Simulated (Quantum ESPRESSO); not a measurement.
# K2Pt (Fm-3m): modes at Γ and the response to a field

Aim: the zone-centre modes of K2Pt (Fm-3m).

Main program and level: Quantum ESPRESSO 7.5; DFT LDA, scalar-relativistic, plane waves, JTH PAW pseudopotentials.

## Step 1: The starting structure

Symmetry: Fm-3m, No. 225, cubic system. Conventional cell: a = 7.563 Å, b = 7.563 Å, c = 7.563 Å, α = 90.00°, β = 90.00°, γ = 90.00°. K has 4 Pt at 3.27 Å nearest. Nearest to Pt lie 8 K at 3.27 Å. Farther neighbours are not listed.

## Step 2: A first look

A cheap run with smearing and empty bands tells whether the crystal has a gap, which decides between fixed occupations and smearing later on.

Contents of probe.in:

```
&control
   calculation = 'scf'
   prefix = 'x'
   outdir = './tmp'
   pseudo_dir = './pseudo'
   tprnfor = .true.
   tstress = .true.
   verbosity = 'high'
/
&system
   ibrav = 2
   celldm(1) = 14.29185937
   nat = 3
   ntyp = 2
   ecutwfc = 50.0
   ecutrho = 400.0
   occupations = 'smearing'
   smearing = 'gaussian'
   degauss = 0.01
/
&electrons
   conv_thr = 1.0d-07
   mixing_beta = 0.7
   electron_maxstep = 100
/
ATOMIC_SPECIES
 K      39.0983  K.upf
 Pt    195.0840  Pt.upf
ATOMIC_POSITIONS crystal
 K      0.250000000   0.250000000   0.250000000
 K      0.750000000   0.750000000   0.750000000
 Pt     0.000000000   0.000000000   0.000000000
K_POINTS automatic
 4 4 4 0 0 0
```

Command:

```console
$ OMP_NUM_THREADS=1 mpirun -n 4 pw.x -nk 4 -in probe.in > probe.out
```

The program printed:

```text
[banners, grids, parts of the stress and lines that vanish by symmetry left out]
Program PWSCF v.7.5
     file K.upf: wavefunction(s)  3S 4S 3P 4P 0D renormalized
     file Pt.upf: wavefunction(s)  6S 0S 6P 0P 5D 0D renormalized
[...]
kinetic-energy cutoff     =      50.0000  Ry
     charge density cutoff     =     400.0000  Ry
     scf convergence threshold =      1.0E-07
[...]
Exchange-correlation= SLA PW NOGX NOGC
                           (   1   4   0   0   0   0   0)
[...]
48 Sym. Ops., with inversion, found
[...]
(     0          1          0      )
                  (     0          0          1      )
[...]
(  0.0000000  1.0000000  0.0000000 )
                  (  0.0000000  0.0000000  1.0000000 )
[...]
(     1          0         -1      )
[...]
(     0          1         -1      )
                  (     0          1          0      )
[...]
( -1.0000000  0.0000000  0.0000000 )
                  (  0.0000000  1.0000000  0.0000000 )
[...]
number of k points=     8  Gaussian smearing, width (Ry)=  0.0100
[...]
End of self-consistent calculation
[...]
the Fermi energy is     4.1969 ev
!    total energy              =    -946.60062637 Ry
[...]
convergence has been achieved in   9 iterations
[...]
atom    1 type  1   force =    -0.00000000   -0.00000000    0.00000000
     atom    2 type  1   force =     0.00000000   -0.00000000    0.00000000
     atom    3 type  2   force =     0.00000000    0.00000000    0.00000000
[...]
Total force =     0.000000     Total SCF correction =     0.000000
[...]
total   stress  (Ry/bohr**3)                   (kbar)     P=      -18.13
[...]
XML data file, charge density, pseudopotentials, collected wavefunctions

   JOB DONE.
```

Run time: 7.5 s. Hardware: 4 MPI ranks of Arm Neoverse V2, shared host.

Numbers from this step:

```
volume per atom   : 36.05 Å³
pressure          : -1.813 GPa
gap on the k-mesh : 1.298 eV
```

A gap of 1.3 eV opens on this mesh, so the crystal is taken as an insulator; the start stands at -1.8 GPa.

## Step 3: Relaxing the cell and atoms

The relaxation runs at a cutoff a fifth above that of the response, since stress converges more slowly with the basis than frequencies do. Forces and stress are brought to rest with tight thresholds.

Contents of relax.in:

```
&control
   calculation = 'vc-relax'
   prefix = 'x'
   outdir = './tmp'
   pseudo_dir = './pseudo'
   tprnfor = .true.
   tstress = .true.
   forc_conv_thr = 2.0d-05
   etot_conv_thr = 1.0d-07
   nstep = 40
/
&system
   ibrav = 2
   celldm(1) = 14.29185937
   nat = 3
   ntyp = 2
   ecutwfc = 60
   ecutrho = 480.0
   occupations = 'fixed'
   nbnd = 16
/
&electrons
   conv_thr = 1.0d-11
   mixing_beta = 0.7
   electron_maxstep = 100
/
&ions
/
&cell
   press_conv_thr = 0.2
/
ATOMIC_SPECIES
 K      39.0983  K.upf
 Pt    195.0840  Pt.upf
ATOMIC_POSITIONS crystal
 K      0.250000000   0.250000000   0.250000000
 K      0.750000000   0.750000000   0.750000000
 Pt     0.000000000   0.000000000   0.000000000
K_POINTS automatic
 6 6 6 0 0 0
```

Command:

```console
$ OMP_NUM_THREADS=1 mpirun -n 4 pw.x -nk 4 -in relax.in > relax.out
```

The program printed:

```text
[banners, grids, parts of the stress and lines that vanish by symmetry left out]
[banner, memory and clock lines left out]
Program PWSCF v.7.5

[...]
kinetic-energy cutoff     =      60.0000  Ry
     charge density cutoff     =     480.0000  Ry
     scf convergence threshold =      1.0E-11
[...]
energy convergence thresh.=      1.0E-07
     force convergence thresh. =      2.0E-05
     press convergence thresh. =      2.0E-01
     Exchange-correlation= SLA PW NOGX NOGC
                           (   1   4   0   0   0   0   0)
[...]
48 Sym. Ops., with inversion, found
[...]
number of k points=    16
[...]
End of self-consistent calculation
[...]
highest occupied, lowest unoccupied level (ev):     3.5258    4.8259
!    total energy              =    -946.60089708 Ry
[...]
convergence has been achieved in  18 iterations
[...]
atom    1 type  1   force =     0.00000000    0.00000000    0.00000000
     atom    2 type  1   force =     0.00000000    0.00000000    0.00000000
     atom    3 type  2   force =     0.00000000   -0.00000000    0.00000000
     Total force =     0.000000     Total SCF correction =     0.000000
[...]
total   stress  (Ry/bohr**3)                   (kbar)     P=      -18.24
[...]
number of bfgs steps    =   0
[...]
CELL_PARAMETERS (alat= 14.29185937)
[...]
ATOMIC_POSITIONS (crystal)
K                0.2500000000        0.2500000000        0.2500000000
K                0.7500000000        0.7500000000        0.7500000000
Pt               0.0000000000       -0.0000000000       -0.0000000000
[...]
New effective cutoffs (rho, wfc):  482.90   60.35
[...]
End of self-consistent calculation
[...]
highest occupied, lowest unoccupied level (ev):     3.5828    4.8989
!    total energy              =    -946.60170974 Ry
[...]
convergence has been achieved in  21 iterations
[...]
atom    1 type  1   force =     0.00000000    0.00000000    0.00000000
     atom    2 type  1   force =     0.00000000   -0.00000000    0.00000000
     atom    3 type  2   force =     0.00000000    0.00000000    0.00000000
     Total force =     0.000000     Total SCF correction =     0.000000
[...]
total   stress  (Ry/bohr**3)                   (kbar)     P=      -17.07
[...]
number of bfgs steps    =   1
[...]
WARNING: bfgs curvature condition failed, Theta= 0.860
[...]
CELL_PARAMETERS (alat= 14.29185937)
[...]
ATOMIC_POSITIONS (crystal)
K                0.2500000000        0.2500000000        0.2500000000
[...]
New effective cutoffs (rho, wfc):  487.44   60.92
[...]
End of self-consistent calculation
[...]
highest occupied, lowest unoccupied level (ev):     3.6697    5.0105
!    total energy              =    -946.60281569 Ry
[...]
convergence has been achieved in  25 iterations
[...]
atom    1 type  1   force =    -0.00000000   -0.00000000    0.00000000
     atom    2 type  1   force =     0.00000000    0.00000000   -0.00000000
     atom    3 type  2   force =    -0.00000000    0.00000000   -0.00000000
     Total force =     0.000000     Total SCF correction =     0.000000
[...]
total   stress  (Ry/bohr**3)                   (kbar)     P=      -15.20
[...]
number of bfgs steps    =   2
[...]
CELL_PARAMETERS (alat= 14.29185937)
[...]
atom    1 type  1   force =     0.00000000   -0.00000000    0.00000000
     atom    2 type  1   force =    -0.00000000   -0.00000000   -0.00000000
[...]
Total force =     0.000000     Total SCF correction =     0.000000
[...]
total   stress  (Ry/bohr**3)                   (kbar)     P=       -6.84
[...]
number of bfgs steps    =   4
[...]
CELL_PARAMETERS (alat= 14.29185937)
[...]
ATOMIC_POSITIONS (crystal)
[...]
New effective cutoffs (rho, wfc):  518.65   64.82
[...]
highest occupied, lowest unoccupied level (ev):     4.2830    5.8015
!    total energy              =    -946.60619153 Ry
[...]
convergence has been achieved in  28 iterations
[...]
Total force =     0.000000     Total SCF correction =     0.000000
[...]
total   stress  (Ry/bohr**3)                   (kbar)     P=        0.95
[...]
number of bfgs steps    =   5
[...]
CELL_PARAMETERS (alat= 14.29185937)
[...]
ATOMIC_POSITIONS (crystal)
[...]
New effective cutoffs (rho, wfc):  517.00   64.62
[...]
highest occupied, lowest unoccupied level (ev):     4.2499    5.7586
!    total energy              =    -946.60620093 Ry
[...]
convergence has been achieved in  24 iterations
[...]
atom    2 type  1   force =    -0.00000000   -0.00000000    0.00000000
     atom    3 type  2   force =     0.00000000    0.00000000    0.00000000
     Total force =     0.000000     Total SCF correction =     0.000000
[...]
total   stress  (Ry/bohr**3)                   (kbar)     P=       -0.06
[...]
number of bfgs steps    =   6
[...]
CELL_PARAMETERS (alat= 14.29185937)
[...]
ATOMIC_POSITIONS (crystal)
[...]
New effective cutoffs (rho, wfc):  517.10   64.63
[...]
End of self-consistent calculation
[...]
highest occupied, lowest unoccupied level (ev):     4.2518    5.7611
!    total energy              =    -946.60620096 Ry
[...]
convergence has been achieved in  20 iterations
[...]
atom    1 type  1   force =     0.00000000    0.00000000   -0.00000000
     atom    2 type  1   force =     0.00000000    0.00000000   -0.00000000
     atom    3 type  2   force =    -0.00000000    0.00000000    0.00000000
     Total force =     0.000000     Total SCF correction =     0.000000
[...]
total   stress  (Ry/bohr**3)                   (kbar)     P=       -0.00
[...]
bfgs converged in   8 scf cycles and   7 bfgs steps
[...]
End of BFGS Geometry Optimization
     Final enthalpy           =    -946.6062009645 Ry
     File ./tmp/x.bfgs deleted, as requested
[...]
CELL_PARAMETERS (alat= 14.29185937)
[...]
ATOMIC_POSITIONS (crystal)
[...]
K                0.7500000000        0.7500000000        0.7500000000
Pt               0.0000000000       -0.0000000000        0.0000000000
[...]
Final scf calculation at the relaxed structure.
[...]
kinetic-energy cutoff     =      60.0000  Ry
     charge density cutoff     =     480.0000  Ry
     scf convergence threshold =      1.0E-13
[...]
press convergence thresh. =      2.0E-01
     Exchange-correlation= SLA PW NOGX NOGC
                           (   1   4   0   0   0   0   0)
[...]
48 Sym. Ops., with inversion, found
[...]
number of k points=    16
[...]
End of self-consistent calculation
[...]
highest occupied, lowest unoccupied level (ev):     4.2518    5.7611
!    total energy              =    -946.60618027 Ry
[...]
convergence has been achieved in  23 iterations
[...]
atom    1 type  1   force =    -0.00000000    0.00000000    0.00000000
     atom    2 type  1   force =     0.00000000    0.00000000   -0.00000000
     atom    3 type  2   force =    -0.00000000   -0.00000000   -0.00000000
     Total force =     0.000000     Total SCF correction =     0.000000
[...]
total   stress  (Ry/bohr**3)                   (kbar)     P=       -0.02
[...]
XML data file, charge density, pseudopotentials, collected wavefunctions
```

Wall time 3.6 min (4 MPI ranks); 15 min of CPU time.

Step by step:

```tsv
step	energy less that of the first step (eV)	largest force (eV/Å)	pressure (GPa)	volume (Å³)
1	0.0000	0.0000	-1.82	108.15
2	-0.0111	0.0000	-1.71	107.14
3	-0.0261	0.0000	-1.52	105.65
4	-0.0450	0.0000	-1.21	103.44
5	-0.0645	0.0000	-0.68	100.18
6	-0.0720	0.0000	0.10	96.26
7	-0.0722	0.0000	-0.01	96.72
8	-0.0722	0.0000	0.00	96.69
9	-0.0719	0.0000	0.00	96.69
```

```tsv
conventional cell, symmetrised	before	after	change
a (Å)	7.563	7.286	-3.7 %
b (Å)	7.563	7.286	-3.7 %
c (Å)	7.563	7.286	-3.7 %
volume (Å³/atom)	36.05	32.23	-10.6 %
```

The relaxed structure:

```cif
data_structure
_symmetry_space_group_name_H-M 'P 1'
_symmetry_Int_Tables_number 1
_cell_length_a 5.1519
_cell_length_b 5.1519
_cell_length_c 5.1519
_cell_angle_alpha 60.000
_cell_angle_beta 60.000
_cell_angle_gamma 60.000
_cell_volume 96.69
loop_
_atom_site_label
_atom_site_type_symbol
_atom_site_fract_x
_atom_site_fract_y
_atom_site_fract_z
_atom_site_occupancy
K1 K 0.25000 0.25000 0.25000 1
K2 K 0.75000 0.75000 0.75000 1
Pt3 Pt 0.00000 0.00000 0.00000 1
```

The last row of the table of steps is pw.x's closing run on a basis chosen anew for the final cell, so its energy can jump.

This step gave:

```yaml
volume_per_atom: 32.23 Å³
pressure: -0.002 GPa
gap_on_the_k_mesh: 1.509 eV
```

The volume changes by -10.6 % from the cell with which this run began.

## Step 4: Ground state

Perturbation theory inherits every error of the wavefunctions, so the threshold is set near the limit of the arithmetic. With a gap, occupations are fixed, which also allows the response to an electric field.

Contents of scf.in:

```
&control
   calculation = 'scf'
   prefix = 'x'
   outdir = './tmp'
   pseudo_dir = './pseudo'
   tprnfor = .true.
   tstress = .true.
/
&system
   ibrav = 2
   celldm(1) = 13.76836997
   nat = 3
   ntyp = 2
   ecutwfc = 50.0
   ecutrho = 400.0
   occupations = 'fixed'
   nbnd = 16
/
&electrons
   conv_thr = 1.0d-12
   mixing_beta = 0.7
   electron_maxstep = 100
/
ATOMIC_SPECIES
 K      39.0983  K.upf
 Pt    195.0840  Pt.upf
ATOMIC_POSITIONS crystal
 K      0.250000000   0.250000000   0.250000000
 K      0.750000000   0.750000000   0.750000000
 Pt     0.000000000   0.000000000   0.000000000
K_POINTS automatic
 6 6 6 0 0 0
```

Command:

```console
$ OMP_NUM_THREADS=1 mpirun -n 4 pw.x -nk 4 -in scf.in > scf.out
```

The program printed:

```text
[banners, grids, parts of the stress and lines that vanish by symmetry left out]
[banner, memory and clock lines left out]
Program PWSCF v.7.5

[...]
kinetic-energy cutoff     =      50.0000  Ry
     charge density cutoff     =     400.0000  Ry
     scf convergence threshold =      1.0E-12
[...]
Exchange-correlation= SLA PW NOGX NOGC
                           (   1   4   0   0   0   0   0)
[...]
48 Sym. Ops., with inversion, found
[...]
number of k points=    16
[...]
End of self-consistent calculation
[...]
highest occupied, lowest unoccupied level (ev):     4.2522    5.7611
!    total energy              =    -946.60604565 Ry
[...]
convergence has been achieved in  22 iterations
[...]
atom    1 type  1   force =     0.00000000    0.00000000   -0.00000000
     atom    2 type  1   force =     0.00000000    0.00000000    0.00000000
     atom    3 type  2   force =    -0.00000000   -0.00000000   -0.00000000
     Total force =     0.000000     Total SCF correction =     0.000000
[...]
total   stress  (Ry/bohr**3)                   (kbar)     P=       -0.12
[...]
XML data file, charge density, pseudopotentials, collected wavefunctions
```

The job ended after 17 s (4 MPI ranks).

Numbers from this step:

```yaml
pressure: -0.01200 GPa
```

The cell stands at -0.012 GPa, close enough for phonons.

(Continued in part 2 of 4.)

[Host names and launcher messages were left out of these logs when they were recorded.]

[Logs are printed without paths, hosts, clocks, repeated set-up lines and the standing remarks that a program may print on its own settings, such as how far it seeks lower states.]

[Hosts, paths, dates, database ids (printed as entryN), source tags and the programs' standing remarks are cut or masked in the printed files.]
